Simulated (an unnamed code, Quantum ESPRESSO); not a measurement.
# STM maps of InP(110), 5 layers, part 2 of 5

Aim: filled- and empty-state images of InP(110), 5 layers in the Tersoff-Hamann picture.

Quantum ESPRESSO 7.5; plane-wave DFT, PBE, GBRV ultrasoft pseudopotentials; geometry and cross-check by the unnamed code with PAW datasets.

So far. Step 2 (Geometry from the unnamed code): The relaxation lowers the energy by 119 meV an atom. Held were the atoms numbered 5 and 6; the forces quoted are those on the free ones.

### Step 3. Ground state

Both faces are alike, so no dipole correction is needed.

Level of this step: plane-wave DFT, PBE, GBRV ultrasoft pseudopotentials (Quantum ESPRESSO 7.5).

Input file scf.in:

```
&control
  prefix = 'scf'
  outdir = './out'
  pseudo_dir = './pseudo'
  calculation = 'scf'
  tprnfor = .true.
/
&system
  ibrav = 0
  nat = 10
  ntyp = 2
  ecutwfc = 40
  ecutrho = 200
  occupations = 'smearing'
  smearing = 'gaussian'
  degauss = 0.01
/
&electrons
  conv_thr = 1e-07
  mixing_beta = 0.4
  electron_maxstep = 120
  mixing_mode = 'local-TF'
/
ATOMIC_SPECIES
  In  114.8180  in_pbe_v1.4.uspp.F.UPF
  P   30.9738  p_pbe_v1.5.uspp.F.UPF
CELL_PARAMETERS angstrom
  5.96000000000000 0.00000000000000 0.00000000000000
  0.00000000000000 4.21435641590000 0.00000000000000
  0.00000000000000 0.00000000000000 24.42871283170000
ATOMIC_POSITIONS crystal
  In  0.065443064415 0.000000000000 0.345447476019
  P   0.275974423654 0.500000000000 0.318594108099
  In  0.492997827597 0.500000000000 0.410804822619
  P   0.743919781131 -0.000000000000 0.414188789295
  In  0.000000000000 0.000000000000 0.500000000000
  P   0.250000000000 0.500000000000 0.500000000000
  In  0.492997827597 0.500000000000 0.589195177381
  P   0.743919781131 0.000000000000 0.585811210705
  In  0.065443064415 -0.000000000000 0.654552523981
  P   0.275974423654 0.500000000000 0.681405891901
K_POINTS automatic
  4 6 1 0 0 0
```

Run with:

```
OMP_NUM_THREADS=1 mpirun -n 4 pw.x -nk 2 -in scf.in > scf.out
```

Output:

```text
Program PWSCF v.7.5 starts
[citation notice left out]

     Parallel version (MPI & OpenMP), running on       4 processor cores
     Number of MPI processes:                 4
     Threads/MPI process:                     1

     MPI processes distributed on     1 nodes
[...]
Current dimensions of program PWSCF are:
     Max number of different atomic species (ntypx) = 10
     Max number of k-points (npk) =  40000
     Max angular momentum in pseudopotentials (lmaxx) =  4
     Message from routine setup:
     using ibrav=0 with symmetry is DISCOURAGED, use correct ibrav instead

     K-points division:     npool     =       2
     R & G space division:  proc/nbgrp/npool/nimage =       2
     Subspace diagonalization in iterative solution of the eigenvalue problem:
     a serial algorithm will be used

     Parallelization info
     --------------------
     sticks:   dense  smooth     PW     G-vecs:    dense   smooth      PW
     Min         710     572    164                98770    70695   11006
     Max         711     573    165                98773    70698   11015
     Sum        1421    1145    329               197543   141393   22021

     Using Slab Decomposition

     bravais-lattice index     =            0
     lattice parameter (alat)  =      11.2628  a.u.
     unit-cell volume          =    4140.7090 (a.u.)^3
     number of atoms/cell      =           10
     number of atomic types    =            2
     number of electrons       =        90.00
     number of Kohn-Sham states=           54
     kinetic-energy cutoff     =      40.0000  Ry
     charge density cutoff     =     200.0000  Ry
     scf convergence threshold =      1.0E-07
     mixing beta               =       0.4000
     number of iterations used =            8  local-TF  mixing
     Exchange-correlation=  SLA  PW   PBX  PBC
                           (   1   4   3   4   0   0   0)

     celldm(1)=  11.262768  celldm(2)=   0.000000  celldm(3)=   0.000000
     celldm(4)=   0.000000  celldm(5)=   0.000000  celldm(6)=   0.000000

     crystal axes: (cart. coord. in units of alat)
               a(1) = (   1.000000   0.000000   0.000000 )
               a(2) = (   0.000000   0.707107   0.000000 )
               a(3) = (   0.000000   0.000000   4.098777 )

     reciprocal axes: (cart. coord. in units 2 pi/alat)
               b(1) = (  1.000000  0.000000  0.000000 )
               b(2) = (  0.000000  1.414214  0.000000 )
               b(3) = (  0.000000  0.000000  0.243975 )

     PseudoPot. # 1 for In read from file:
     ./pseudo/in_pbe_v1.4.uspp.F.UPF
     Pseudo is Ultrasoft + core correction, Zval = 13.0
     Generated by new atomic code, or converted to UPF format
     Using radial grid of  889 points,  6 beta functions with:
                l(1) =   0
                l(2) =   0
                l(3) =   1
                l(4) =   1
                l(5) =   2
                l(6) =   2
     Q(r) pseudized with  6 coefficients,  rinner =    1.400   1.400   1.400
                                                       1.400   1.400

     PseudoPot. # 2 for P  read from file:
     ./pseudo/p_pbe_v1.5.uspp.F.UPF
     Pseudo is Ultrasoft + core correction, Zval =  5.0
     Generated by new atomic code, or converted to UPF format
     Using radial grid of  903 points,  6 beta functions with:
                l(1) =   0
                l(2) =   0
                l(3) =   1
                l(4) =   1
                l(5) =   2
                l(6) =   2
     Q(r) pseudized with  8 coefficients,  rinner =    1.300   1.300   1.300
                                                       1.300   1.300

     atomic species   valence    mass     pseudopotential
     In               13.00   114.81800     In( 1.00)
     P                 5.00    30.97380     P ( 1.00)

      4 Sym. Ops. (no inversion) found

   Cartesian axes

     site n.     atom                  positions (alat units)
         1        In     tau(   1) = (   0.0654431   0.0000000   1.4159123  )
         2        P      tau(   2) = (   0.2759744   0.3535534   1.3058463  )
         3        In     tau(   3) = (   0.4929978   0.3535534   1.6837975  )
         4        P      tau(   4) = (   0.7439198   0.0000000   1.6976676  )
         5        In     tau(   5) = (   0.0000000   0.0000000   2.0493887  )
         6        P      tau(   6) = (   0.2500000   0.3535534   2.0493887  )
         7        In     tau(   7) = (   0.4929978   0.3535534   2.4149798  )
         8        P      tau(   8) = (   0.7439198   0.0000000   2.4011097  )
         9        In     tau(   9) = (   0.0654431   0.0000000   2.6828650  )
        10        P      tau(  10) = (   0.2759744   0.3535534   2.7929310  )

     number of k points=    12  Gaussian smearing, width (Ry)=  0.0100
                       cart. coord. in units 2pi/alat
        k(    1) = (   0.0000000   0.0000000   0.0000000), wk =   0.0833333
        k(    2) = (   0.0000000   0.2357023   0.0000000), wk =   0.1666667
        k(    3) = (   0.0000000   0.4714045   0.0000000), wk =   0.1666667
        k(    4) = (   0.0000000  -0.7071068   0.0000000), wk =   0.0833333
        k(    5) = (   0.2500000   0.0000000   0.0000000), wk =   0.1666667
        k(    6) = (   0.2500000   0.2357023   0.0000000), wk =   0.3333333
        k(    7) = (   0.2500000   0.4714045   0.0000000), wk =   0.3333333
        k(    8) = (   0.2500000  -0.7071068   0.0000000), wk =   0.1666667
        k(    9) = (  -0.5000000   0.0000000   0.0000000), wk =   0.0833333
        k(   10) = (  -0.5000000   0.2357023   0.0000000), wk =   0.1666667
        k(   11) = (  -0.5000000   0.4714045   0.0000000), wk =   0.1666667
        k(   12) = (  -0.5000000  -0.7071068   0.0000000), wk =   0.0833333

     Dense  grid:   197543 G-vectors     FFT dimensions: (  54,  36, 216)

     Smooth grid:   141393 G-vectors     FFT dimensions: (  45,  36, 192)

     Initial potential from superposition of free atoms

     starting charge      82.4992, renormalised to      90.0000

     negative rho (up, down):  6.833E-04 0.000E+00
     Starting wfcs are   65 randomized atomic wfcs

     Self-consistent Calculation

     iteration #  1     ecut=    40.00 Ry     beta= 0.40
     Davidson diagonalization with overlap
     ethr =  1.00E-02,  avg # of iterations =  3.5

     negative rho (up, down):  9.545E-03 0.000E+00

[...]
estimated scf accuracy    <       0.00346143 Ry

     iteration #  8     ecut=    40.00 Ry     beta= 0.40
[...]
negative rho (up, down):  2.107E-02 0.000E+00

[...]
total energy              =    -745.00698363 Ry
     estimated scf accuracy    <       0.00223998 Ry

     iteration #  9     ecut=    40.00 Ry     beta= 0.40
[...]
c_bands:  1 eigenvalues not converged
[...]
negative rho (up, down):  5.505E-03 0.000E+00

[...]
total energy              =    -745.00642352 Ry
     estimated scf accuracy    <       0.00089581 Ry

     iteration # 10     ecut=    40.00 Ry     beta= 0.40
[...]
c_bands:  1 eigenvalues not converged
     c_bands:  1 eigenvalues not converged
[...]
negative rho (up, down):  5.810E-04 0.000E+00

[...]
total energy              =    -745.00661190 Ry
     estimated scf accuracy    <       0.00018324 Ry

     iteration # 11     ecut=    40.00 Ry     beta= 0.40
[...]
c_bands:  1 eigenvalues not converged
[...]
negative rho (up, down):  5.191E-04 0.000E+00

[...]
total energy              =    -745.00660762 Ry
     estimated scf accuracy    <       0.00015193 Ry

     iteration # 12     ecut=    40.00 Ry     beta= 0.40
[...]
negative rho (up, down):  4.227E-04 0.000E+00

[...]
total energy              =    -745.00664337 Ry
     estimated scf accuracy    <       0.00000423 Ry

     iteration # 13     ecut=    40.00 Ry     beta= 0.40
[...]
negative rho (up, down):  3.842E-04 0.000E+00

[...]
total energy              =    -745.00664418 Ry
     estimated scf accuracy    <       0.00001167 Ry

     iteration # 14     ecut=    40.00 Ry     beta= 0.40
[...]
negative rho (up, down):  3.415E-04 0.000E+00

[...]
total energy              =    -745.00664772 Ry
     estimated scf accuracy    <       0.00000191 Ry

     iteration # 15     ecut=    40.00 Ry     beta= 0.40
[...]
negative rho (up, down):  3.501E-04 0.000E+00

[...]
total energy              =    -745.00664846 Ry
     estimated scf accuracy    <       0.00000020 Ry

     iteration # 16     ecut=    40.00 Ry     beta= 0.40
[...]
negative rho (up, down):  3.945E-04 0.000E+00

[...]
End of self-consistent calculation

          k = 0.0000 0.0000 0.0000 ( 17623 PWs)   bands (ev):

   -14.5114 -14.5074 -14.4515 -14.4206 -14.3625 -14.3596 -14.3534 -14.3525
   -14.3269 -14.2940 -14.2939 -14.2924 -14.2555 -14.2479 -14.2292 -14.1904
   -14.1858 -14.1760 -14.1713 -14.1702 -14.1605 -14.1128 -14.1024 -14.0981
   -14.0913 -11.1488 -10.5360  -9.7065  -9.2495  -9.1560  -5.5922  -5.0423
    -4.1930  -3.5552  -2.6864  -2.6163  -2.1873  -2.1027  -1.7366  -1.6740
    -1.0334  -0.5912  -0.5492  -0.4726  -0.2281   0.8272   1.7178   1.7224
     2.1290   2.2180   2.6551   3.1953   3.7101   3.9758

          k = 0.0000 0.2357 0.0000 ( 17648 PWs)   bands (ev):

   -14.5091 -14.5035 -14.4450 -14.4207 -14.3725 -14.3663 -14.3583 -14.3571
   -14.3314 -14.3098 -14.2987 -14.2758 -14.2524 -14.2384 -14.2175 -14.1884
   -14.1884 -14.1788 -14.1769 -14.1623 -14.1529 -14.1095 -14.1019 -14.0993
   -14.0960 -10.9601 -10.3645  -9.5573  -9.1469  -9.1125  -5.5663  -5.1034
    -4.3368  -3.6178  -2.8405  -2.6872  -2.6852  -2.3490  -2.2722  -1.7148
    -1.6961  -1.2578  -1.0987  -0.6651  -0.5550   1.6103   2.0318   2.2840
     2.5294   2.7943   3.2127   3.2272   3.4192   3.6059

          k = 0.0000 0.4714 0.0000 ( 17742 PWs)   bands (ev):

   -14.5107 -14.5012 -14.4328 -14.4249 -14.4034 -14.3868 -14.3644 -14.3510
   -14.3369 -14.3274 -14.3119 -14.2538 -14.2343 -14.2244 -14.2038 -14.1906
   -14.1888 -14.1750 -14.1714 -14.1471 -14.1461 -14.1083 -14.1059 -14.1021
   -14.0927 -10.4373  -9.9050  -9.2711  -9.1073  -8.9957  -5.4887  -5.3544
    -4.9510  -4.3479  -3.7738  -3.2316  -2.9432  -2.3705  -2.3595  -2.0531
    -1.6687  -1.6249  -1.4152  -1.1212  -0.7114   1.4884   1.6299   2.2376
     2.3065   2.5382   2.8974   3.1134   3.3119   3.7054

          k = 0.0000-0.7071 0.0000 ( 17716 PWs)   bands (ev):

   -14.5132 -14.5010 -14.4380 -14.4337 -14.4062 -14.3903 -14.3758 -14.3433
   -14.3398 -14.3380 -14.3138 -14.2418 -14.2338 -14.2120 -14.2003 -14.1939
   -14.1867 -14.1667 -14.1639 -14.1441 -14.1407 -14.1106 -14.1105 -14.0977
   -14.0891  -9.8378  -9.6234  -9.4967  -9.0733  -8.9242  -5.4170  -5.2954
    -5.1244  -5.0214  -4.8358  -2.9803  -2.8621  -2.4889  -2.2378  -2.1245
    -1.7043  -1.6124  -1.5601  -1.1640  -0.8179   0.9573   1.4911   1.9952
     2.4165   2.4586   2.5459   2.9530   3.0098   3.9114

          k = 0.2500 0.0000 0.0000 ( 17627 PWs)   bands (ev):

   -14.5195 -14.5148 -14.4429 -14.4172 -14.3561 -14.3529 -14.3507 -14.3505
   -14.3257 -14.2943 -14.2925 -14.2906 -14.2618 -14.2541 -14.2340 -14.1956
   -14.1945 -14.1838 -14.1659 -14.1653 -14.1629 -14.1126 -14.0997 -14.0953
   -14.0908 -10.9403 -10.3755  -9.6960  -9.5663  -9.4535  -5.2445  -5.1725
    -4.4881  -3.5245  -2.8012  -2.3648  -1.9716  -1.7580  -1.5726  -1.4144
    -1.0163  -0.7837  -0.6790  -0.6258  -0.5069   1.4533   1.5112   1.6690
     2.0407   2.0571   2.7024   3.0556   3.3779   4.2076

          k = 0.2500 0.2357 0.0000 ( 17675 PWs)   bands (ev):

   -14.5132 -14.5074 -14.4383 -14.4176 -14.3691 -14.3645 -14.3538 -14.3489
   -14.3276 -14.3113 -14.3004 -14.2745 -14.2575 -14.2437 -14.2244 -14.1981
   -14.1930 -14.1836 -14.1708 -14.1617 -14.1570 -14.1093 -14.1006 -14.0981
   -14.0950 -10.7594 -10.2098  -9.5669  -9.4509  -9.3317  -5.2278  -5.2147
    -4.5564  -3.7740  -3.2080  -2.5939  -2.4813  -2.2040  -1.9053  -1.6337
    -1.6143  -1.2854  -1.1669  -0.6336  -0.5362   1.7753   2.1124   2.1625
     2.3800   2.6719   3.1461   3.4401   3.7879   4.2573

[...]
the Fermi energy is     0.2994 ev

!    total energy              =    -745.00664843 Ry
     estimated scf accuracy    <       0.00000009 Ry
     smearing contrib. (-TS)   =      -0.00000000 Ry
     internal energy E=F+TS    =    -745.00664843 Ry

     The total energy is F=E-TS. E is the sum of the following terms:
     one-electron contribution =   -3338.32656417 Ry
     hartree contribution      =    1707.07034831 Ry
     xc contribution           =    -218.27464743 Ry
     ewald contribution        =    1104.52421486 Ry

     convergence has been achieved in  16 iterations

     negative rho (up, down):  3.945E-04 0.000E+00

     Forces acting on atoms (cartesian axes, Ry/au):

     atom    1 type  1   force =     0.00019125    0.00000000   -0.00000605
     atom    2 type  2   force =    -0.00021282    0.00000000    0.00042277
     atom    3 type  1   force =    -0.00010653    0.00000000   -0.00014213
     atom    4 type  2   force =     0.00015068    0.00000000    0.00000261
     atom    5 type  1   force =    -0.00505921    0.00000000    0.00000000
     atom    6 type  2   force =     0.00501406    0.00000000    0.00000000
     atom    7 type  1   force =    -0.00010653    0.00000000    0.00014213
     atom    8 type  2   force =     0.00015068    0.00000000   -0.00000261
     atom    9 type  1   force =     0.00019125    0.00000000    0.00000605
     atom   10 type  2   force =    -0.00021282    0.00000000   -0.00042277

     Total force =     0.007167     Total SCF correction =     0.000332

[...]
=------------------------------------------------------------------------------=
   JOB DONE.
=------------------------------------------------------------------------------=
```

Numbers from this step:

* free energy: -10136.3318 eV
* Fermi energy: 0.2994 eV

### Step 4. Electrostatic potential

The electrostatic potential (plot_num = 11) is written and averaged over planes.

Input file pot.in:

```
&inputpp
  prefix = 'scf'
  outdir = './out'
  filplot = 'pot.dat'
  plot_num = 11
/
```

Run with:

```
OMP_NUM_THREADS=1 mpirun -n 4 pp.x -in pot.in > pot.out
```

Output:

```text
[banner, memory and clock lines left out]
Program POST-PROC v.7.5 starts

          URL

     ./out/scf.save/

     IMPORTANT: XC functional enforced from input :
     Exchange-correlation= PBE
                           (   1   4   3   4   0   0   0)
     Any further DFT definition will be discarded
     Please, verify this is what you really want

     negative rho (up, down):  3.945E-04 0.000E+00

     Calling punch_plot, plot_num =  11
     Writing data to file  pot.dat
     Message from routine chdens:
     namelist plot not found or invalid, exiting
```

This step gave:

* slope of the potential above: 6.63e-5 eV/Å
* upper vacuum line continued to the top atoms, over the Fermi level: 4.676 eV
* slope of the potential below: -4.83e-5 eV/Å
* lower vacuum line continued to the bottom atoms, over the Fermi level: 4.677 eV
* vacuum level at the upper face over a Fermi level inside the gap: 4.677 eV
* vacuum level at the lower face over a Fermi level inside the gap: 4.677 eV

The potential energy, planar mean oscillates, so the rows of the table below give means over windows of 2.04 Å about each position, cut where the curve ends. Its maxima inside the range that stand out by 2 % of the span (Å: eV): 9.2: -2.60, 11.2: 0.446, 13.2: 0.446, 15.3: -2.60. Its minima: 8.0: -6.99, 10.1: -9.86, 12.2: -9.53, 14.4: -9.86, 16.4: -6.99.

Electrostatic potential energy of an electron; zero at the Fermi level, which the smearing puts inside the gap. Potential energy, planar mean against z; means over each step:

z (Å), potential energy, planar mean (eV) and a bar from the least value:
```
     1.02       4.68 ##############################
     3.06       4.68 ##############################
     5.10       4.64 ##############################
     7.14      -0.17 ################
     9.18      -5.57 
    11.22      -4.17 ####
    13.26      -4.18 ####
    15.30      -5.51 
    17.34       0.11 #################
    19.38       4.65 ##############################
    21.42       4.68 ##############################
    23.46       4.68 ##############################
```

The vacuum is flat to 0.1 meV/Å, so its level is well defined. Inside the slab the curve depends on the local part of the pseudopotentials; only the vacuum level has a meaning of its own.

(Part 2 of 5 ends here.)

[Logs are printed without paths, hosts, clocks, repeated set-up lines and the standing remarks that a program may print on its own settings, such as how far it seeks lower states.]

[Hosts, paths, dates, database ids (printed as entryN), source tags and the programs' standing remarks are cut or masked in the printed files.]

[Maps of the electrostatic potential energy from the unnamed code leave out the sawtooth potential of an applied field or a dipole correction, so their vacuum need not be flat; planar profiles and work functions include it.]
